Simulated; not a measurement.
## Mg(0001) / 5.0 Å vacuum / Mg(0001): how fine must the k-mesh be?

How does the current of Mg(0001) / 5.0 Å vacuum / Mg(0001) move with the k-mesh?

Main program and level: unnamed code; plane-wave DFT, PBE, PAW files; density and current solved under bias between two reservoirs (Landauer), atoms on ideal sites.

Most raw output is cut from this account.

## 1. The structure

The cell holds 20 atoms: 20 Mg. Cell: a = 3.209 Å, b = 3.209 Å, c = 65.893 Å, α = 90.0°, β = 90.0°, γ = 120.0°. It derives from Mg. Regions: left lead, 10 atoms (10 Mg); right lead, 10 atoms (10 Mg). Vacuum lies along c.

## 2. Transmission mesh of span 12 Å

This rung takes 4×4 points for the density and 6×6 for the transmission; the ladder names a rung by the width, 12 Å, that the transmission's count times the spacing of lattice rows has to reach. The coarsest rung comes first, to see how wrong a quick look can be.

File input.yaml:

```yaml
crystal:
  lattice:
    - [3.20927, 0.0, 0.0]
    - [-1.604635, 2.7793093476, 0.0]
    - [0.0, 0.0, 65.89297]
  atoms:
    - { symbol: Mg, position: [0.3333333333, 0.6666666667, 0.1062328804] }
    - { symbol: Mg, position: [0.6666666667, 0.3333333333, 0.1457691921] }
    - { symbol: Mg, position: [0.3333333333, 0.6666666667, 0.1853055038] }
    - { symbol: Mg, position: [0.6666666667, 0.3333333333, 0.2248418154] }
    - { symbol: Mg, position: [0.3333333333, 0.6666666667, 0.2643781271] }
    - { symbol: Mg, position: [0.6666666667, 0.3333333333, 0.3039144388] }
    - { symbol: Mg, position: [0.3333333333, 0.6666666667, 0.3434507505] }
    - { symbol: Mg, position: [0.6666666667, 0.3333333333, 0.3829870622] }
    - { symbol: Mg, position: [0.3333333333, 0.6666666667, 0.4225233739] }
    - { symbol: Mg, position: [0.6666666667, 0.3333333333, 0.4620596856] }
    - { symbol: Mg, position: [0.6666666667, 0.3333333333, 0.5379403144] }
    - { symbol: Mg, position: [0.3333333333, 0.6666666667, 0.5774766261] }
    - { symbol: Mg, position: [0.6666666667, 0.3333333333, 0.6170129378] }
    - { symbol: Mg, position: [0.3333333333, 0.6666666667, 0.6565492495] }
    - { symbol: Mg, position: [0.6666666667, 0.3333333333, 0.6960855612] }
    - { symbol: Mg, position: [0.3333333333, 0.6666666667, 0.7356218729] }
    - { symbol: Mg, position: [0.6666666667, 0.3333333333, 0.7751581846] }
    - { symbol: Mg, position: [0.3333333333, 0.6666666667, 0.8146944962] }
    - { symbol: Mg, position: [0.6666666667, 0.3333333333, 0.8542308079] }
    - { symbol: Mg, position: [0.3333333333, 0.6666666667, 0.8937671196] }
kpoints:
  mp_grid: { grid: [4, 4, 1] }
hamiltonian:
  xc: pbe
scf:
  occupations: { method: fermi_dirac, width: 0.1 }
  max_iter: 80
output:
  current_voltage:
    leads: [[4, 6], [14, 16]]
    bias: [0.5]
    kmesh: [6, 6]
    de: 0.036
    electrode_ends: [9, 10]
  write_potential: true
  write_density: true
  volumetric_format: npy
```

The run is started by

```
> dft run input.yaml --threads 8 --pin off --max-ram 14336MiB --backend cpu --events-out ev --progress --plain --runs-dir out
```

Run time: 41 s. Hardware: 8 threads of Arm Neoverse V1, shared host; peak memory 1.9 GiB.

The run finished; it serves as a test, and its numbers are not taken as the result.

## 3. Transmission mesh of span 25 Å

This rung takes 7×7 points for the density and 10×10 for the transmission; the ladder names a rung by the width, 25 Å, that the transmission's count times the spacing of lattice rows has to reach.

input.yaml, as its differences from that of step 2:

```diff
@@ -27,3 +27,3 @@
 kpoints:
-  mp_grid: { grid: [4, 4, 1] }
+  mp_grid: { grid: [7, 7, 1] }
 hamiltonian:
@@ -37,3 +37,3 @@
     bias: [0.5]
-    kmesh: [6, 6]
+    kmesh: [10, 10]
     de: 0.036
```

Wall time 65 s (8 threads); peak memory 3.3 GiB; 7.2 min of CPU time.

The run finished; it serves as a test, and its numbers are not taken as the result.

## 4. Transmission mesh of span 50 Å

This rung takes 7×7 points for the density and 18×18 for the transmission; the ladder names a rung by the width, 50 Å, that the transmission's count times the spacing of lattice rows has to reach.

input.yaml, as its differences from that of step 3:

```diff
@@ -37,3 +37,3 @@
     bias: [0.5]
-    kmesh: [10, 10]
+    kmesh: [18, 18]
     de: 0.036
```

Elapsed: 97 s, on 8 threads; peak memory 3.3 GiB; 10 min of CPU time.

Numbers from this step:

```
free energy                               : -38475.1060 eV
energy at zero smearing                   : -38474.9604 eV
Fermi energy                              : 3.719 eV
conductance at 0 V                        : 9.79e13 S/m²
conductance at 0 V per cell               : 0.1127 G₀
current at 0.5 V                          : 3.44e-6 A
voltage drop at 0.5 V                     : 0.4556 V
cell area                                 : 8.920 Å²
I/V at the lowest positive bias, per cell : 0.08870 G₀
```

Cell area 8.920 Å². Current through one cell, I against bias:

| bias (V) | current through one cell, I (μA) |
| --- | --- |
| 0.000 | 0 |
| 0.500 | 3.44 |

Curves for up to five of the biases; the window between the two Fermi levels is ±V/2. The transmission per spin, zone mean by energy, zero at the mean Fermi level; read off at these points:

| energy (eV) | 0 V | 0.5 V |
| --- | --- | --- |
| -0.540 | - | 0.0632 |
| -0.504 | - | 0.0647 |
| -0.468 | - | 0.0636 |
| -0.432 | - | 0.0599 |
| -0.396 | - | 0.0619 |
| -0.360 | - | 0.0648 |
| -0.324 | - | 0.0701 |
| -0.288 | 0.0960 | 0.0744 |
| -0.252 | 0.0955 | 0.0684 |
| -0.216 | 0.0954 | 0.0715 |
| -0.180 | 0.0950 | 0.0770 |
| -0.144 | 0.0992 | 0.0822 |
| -0.108 | 0.106 | 0.0800 |
| -0.072 | 0.113 | 0.0833 |
| -0.036 | 0.105 | 0.0869 |
| 0.000 | 0.110 | 0.0912 |
| 0.036 | 0.116 | 0.0900 |
| 0.072 | 0.125 | 0.0889 |
| 0.108 | 0.148 | 0.0958 |
| 0.144 | 0.123 | 0.105 |
| 0.180 | 0.128 | 0.100 |
| 0.216 | 0.131 | 0.0958 |
| 0.252 | 0.133 | 0.0994 |
| 0.288 | 0.132 | 0.109 |
| 0.324 | - | 0.120 |
| 0.360 | - | 0.121 |
| 0.396 | - | 0.119 |
| 0.432 | - | 0.133 |
| 0.468 | - | 0.139 |
| 0.504 | - | 0.143 |
| 0.540 | - | 0.142 |

Table of open channels of the leads at 0 V, zone mean by energy, zero at the Fermi level:

| energy (eV) | channels left | channels right |
| --- | --- | --- |
| -0.288 | 0.948 | 0.948 |
| -0.252 | 0.929 | 0.929 |
| -0.216 | 0.929 | 0.929 |
| -0.180 | 0.892 | 0.892 |
| -0.144 | 0.855 | 0.855 |
| -0.108 | 0.855 | 0.855 |
| -0.072 | 0.929 | 0.929 |
| -0.036 | 0.873 | 0.873 |
| 0.000 | 0.873 | 0.873 |
| 0.036 | 0.948 | 0.948 |
| 0.072 | 0.966 | 0.966 |
| 0.108 | 0.960 | 0.960 |
| 0.144 | 0.954 | 0.954 |
| 0.180 | 0.972 | 0.972 |
| 0.216 | 0.972 | 0.972 |
| 0.252 | 0.991 | 0.991 |
| 0.288 | 0.991 | 0.991 |

Table of Hartree potential energy less that at 0 V, planar mean, 0.5 V by z:

| z (Å) | Hartree potential energy less that at 0 V, planar mean, 0.5 V (eV) |
| --- | --- |
| 2 | 0.0964 |
| 4 | 0.191 |
| 6 | 0.249 |
| 8 | 0.251 |
| 10 | 0.246 |
| 12 | 0.244 |
| 14 | 0.241 |
| 16 | 0.239 |
| 18 | 0.231 |
| 20 | 0.232 |
| 22 | 0.236 |
| 24 | 0.226 |
| 26 | 0.225 |
| 28 | 0.218 |
| 30 | 0.221 |
| 32 | 0.171 |
| 34 | -0.183 |
| 36 | -0.221 |
| 38 | -0.216 |
| 40 | -0.222 |
| 42 | -0.222 |
| 44 | -0.231 |
| 46 | -0.226 |
| 48 | -0.230 |
| 50 | -0.240 |
| 52 | -0.243 |
| 54 | -0.243 |
| 56 | -0.246 |
| 58 | -0.254 |
| 60 | -0.253 |
| 62 | -0.194 |
| 64 | -0.0950 |

The biased cycles converged, and the potential of a lead differs from one period to the next by at most 36 meV, within some hundredths of an eV as wanted.

## 5. Transmission mesh of span 90 Å

This rung takes 11×11 points for the density and 34×34 for the transmission; the ladder names a rung by the width, 90 Å, that the transmission's count times the spacing of lattice rows has to reach.

input.yaml, as its differences from that of step 4:

```diff
@@ -27,3 +27,3 @@
 kpoints:
-  mp_grid: { grid: [7, 7, 1] }
+  mp_grid: { grid: [11, 11, 1] }
 hamiltonian:
@@ -37,3 +37,3 @@
     bias: [0.5]
-    kmesh: [18, 18]
+    kmesh: [34, 34]
     de: 0.036
```

Elapsed: 4.1 min, on 8 threads; peak memory 3.7 GiB; 26 min of CPU time.

This step gave:

```yaml
free_energy: -38475.0728 eV
energy_at_zero_smearing: -38474.9401 eV
fermi_energy: 3.631 eV
conductance_at_0_v: 9.54e13 S/m²
conductance_at_0_v_per_cell: 0.1099 G₀
current_at_0p5_v: 3.34e-6 A
voltage_drop_at_0p5_v: 0.4467 V
i_v_at_the_lowest_positive_bias_per_cell: 0.08614 G₀
```

Cell area 8.920 Å². Table of current through one cell, I by bias:

| bias (V) | current through one cell, I (μA) |
| --- | --- |
| 0.000 | 0 |
| 0.500 | 3.34 |

Curves for up to five of the biases; the window between the two Fermi levels is ±V/2. Table of transmission per spin, zone mean by energy, zero at the mean Fermi level; read off at these points:

| energy (eV) | 0 V | 0.5 V |
| --- | --- | --- |
| -0.540 | - | 0.0601 |
| -0.504 | - | 0.0624 |
| -0.468 | - | 0.0615 |
| -0.432 | - | 0.0622 |
| -0.396 | - | 0.0648 |
| -0.360 | - | 0.0668 |
| -0.324 | - | 0.0686 |
| -0.288 | 0.0914 | 0.0697 |
| -0.252 | 0.0917 | 0.0716 |
| -0.216 | 0.0931 | 0.0731 |
| -0.180 | 0.0964 | 0.0737 |
| -0.144 | 0.0996 | 0.0750 |
| -0.108 | 0.103 | 0.0781 |
| -0.072 | 0.106 | 0.0823 |
| -0.036 | 0.108 | 0.0838 |
| 0.000 | 0.110 | 0.0853 |
| 0.036 | 0.111 | 0.0878 |
| 0.072 | 0.113 | 0.0918 |
| 0.108 | 0.119 | 0.0949 |
| 0.144 | 0.124 | 0.0953 |
| 0.180 | 0.125 | 0.100 |
| 0.216 | 0.134 | 0.0982 |
| 0.252 | 0.130 | 0.103 |
| 0.288 | 0.134 | 0.104 |
| 0.324 | - | 0.110 |
| 0.360 | - | 0.114 |
| 0.396 | - | 0.117 |
| 0.432 | - | 0.126 |
| 0.468 | - | 0.125 |
| 0.504 | - | 0.133 |
| 0.540 | - | 0.140 |

Open channels of the leads at 0 V, zone mean against energy, zero at the Fermi level:

| energy (eV) | channels left | channels right |
| --- | --- | --- |
| -0.288 | 0.831 | 0.831 |
| -0.252 | 0.847 | 0.847 |
| -0.216 | 0.842 | 0.842 |
| -0.180 | 0.878 | 0.878 |
| -0.144 | 0.868 | 0.868 |
| -0.108 | 0.914 | 0.914 |
| -0.072 | 0.904 | 0.904 |
| -0.036 | 0.888 | 0.888 |
| 0.000 | 0.899 | 0.899 |
| 0.036 | 0.914 | 0.914 |
| 0.072 | 0.899 | 0.899 |
| 0.108 | 0.909 | 0.909 |
| 0.144 | 0.935 | 0.935 |
| 0.180 | 0.946 | 0.946 |
| 0.216 | 0.956 | 0.956 |
| 0.252 | 0.987 | 0.987 |
| 0.288 | 1.03 | 1.03 |

The Hartree potential energy less that at 0 V, planar mean, 0.5 V by z:

| z (Å) | Hartree potential energy less that at 0 V, planar mean, 0.5 V (eV) |
| --- | --- |
| 2.5 | 0.125 |
| 5.0 | 0.236 |
| 7.5 | 0.249 |
| 10.0 | 0.246 |
| 12.5 | 0.243 |
| 15.0 | 0.234 |
| 17.5 | 0.230 |
| 20.0 | 0.226 |
| 22.5 | 0.225 |
| 25.0 | 0.223 |
| 27.5 | 0.216 |
| 30.0 | 0.219 |
| 32.5 | 0.0809 |
| 35.0 | -0.227 |
| 37.5 | -0.218 |
| 40.0 | -0.219 |
| 42.5 | -0.223 |
| 45.0 | -0.220 |
| 47.5 | -0.225 |
| 50.0 | -0.233 |
| 52.5 | -0.240 |
| 55.0 | -0.242 |
| 57.5 | -0.249 |
| 60.0 | -0.252 |
| 62.5 | -0.165 |
| 65.0 | -0.0418 |

The conductance at 0 V is 9.5e13 S/m², 2.5 % under the 9.8e13 S/m² of the last finished run.

## 6. The ladder

This step: plane-wave DFT, PBE, PAW files; density and current solved under bias between two reservoirs (Landauer), atoms on ideal sites; current against the mesh across the current.

The current at 0.5 V by span of the transmission's mesh:

| span of the transmission's mesh (Å) | current at 0.5 V (μA) |
| --- | --- |
| 12.0 | 2.77 |
| 25.0 | 3.63 |
| 50.0 | 3.44 |
| 90.0 | 3.34 |

Conductance at 0 V against span of the transmission's mesh:

| span of the transmission's mesh (Å) | conductance at 0 V (S/m²) |
| --- | --- |
| 12.0 | 7.6e13 |
| 25.0 | 9.4e13 |
| 50.0 | 9.8e13 |
| 90.0 | 9.5e13 |

## 7. Results

| Quantity | Value |
| --- | --- |
| current at 0.5 V, least span asked of the mesh across the current 50 Å | 3.436 µA |
| current at 0.5 V, least span asked of the mesh across the current 90 Å | 3.337 µA |

**Reading.** Over the ladder the current at 0.5 V spans 31 %. Against the dearest finished run (4.1 min), the cheapest (41 s) is 17 % off in the current and the next-dearest (97 s) 3.0 %. The dearest run is a reference, not a converged limit. Both meshes change along the ladder, but the two middle rungs share the density's mesh: between them the current moves by 5.3 %, the effect of the transmission's mesh alone. On every other k-point the current of the dearest run differs by up to 0.33 % (at 0.5 V), a sign, though no proof, that the mesh serves. The drop across the junction at 0.5 V runs from 0.444 to 0.456 V, and the leads' misfit from 36 to 79 meV.

[Logs are printed without paths, hosts, clocks, repeated set-up lines and the standing remarks that a program may print on its own settings, such as how far it seeks lower states.]

[Hosts, paths, dates, database ids (printed as entryN), source tags and the programs' standing remarks are cut or masked in the printed files.]
